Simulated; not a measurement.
```cif
data_bicl3
_symmetry_space_group_name_H-M 'P 1'
_symmetry_Int_Tables_number 1
_cell_length_a 6.9553
_cell_length_b 6.9553
_cell_length_c 21.1099
_cell_angle_alpha 90.000
_cell_angle_beta 90.000
_cell_angle_gamma 120.000
_cell_volume 884.40
loop_
_atom_site_label
_atom_site_type_symbol
_atom_site_fract_x
_atom_site_fract_y
_atom_site_fract_z
_atom_site_occupancy
Cl1 Cl 0.64804 0.00000 0.42634 1
Cl2 Cl 0.00000 0.64804 0.42634 1
Cl3 Cl 0.35196 0.35196 0.42634 1
Bi4 Bi 0.33333 0.66667 0.50000 1
Bi5 Bi 0.66667 0.33333 0.50000 1
Cl6 Cl 0.35196 0.00000 0.57366 1
Cl7 Cl 0.00000 0.35196 0.57366 1
Cl8 Cl 0.64804 0.64804 0.57366 1
_calc_subject 'BiCl3 monolayer in a perpendicular field'
_calc_method 'plane-wave DFT, PBE-D4, built-in PAW (and 2 further levels or steps)'
_calc_program 'unnamed code'
_calc_settings_of_one_run 'cutoff 420 eV, 12×12×1 k-mesh, smearing width 0.05 eV, 1 layers, stack BiCl3 monolayer, PAW set soft 2'
_calc_cost '11 runs, 18 min in all on 4 threads of Arm Neoverse V1, shared host (the runs of this entry)'
_calc_notes 'The program’s warnings: xc potential rough in thin density. Semilocal functionals give gaps that are too small, and excitons are not included. The field series itself is without spin-orbit coupling.'
_calc_gap_without_field '3.42 eV'
_calc_ionisation_energy_upper_face '7.76 eV'
_calc_electron_affinity_upper_face '4.34 eV'
_calc_equivalent_conductor_thickness_atoms_held '4.23 Å'
```

[Logs are printed without paths, hosts, clocks, repeated set-up lines and the standing remarks that a program may print on its own settings, such as how far it seeks lower states.]

[Hosts, paths, dates, database ids (printed as entryN), source tags and the programs' standing remarks are cut or masked in the printed files.]

[Maps of the electrostatic potential energy from the program leave out the sawtooth potential of an applied field or a dipole correction, so their vacuum need not be flat; planar profiles and work functions include it.]
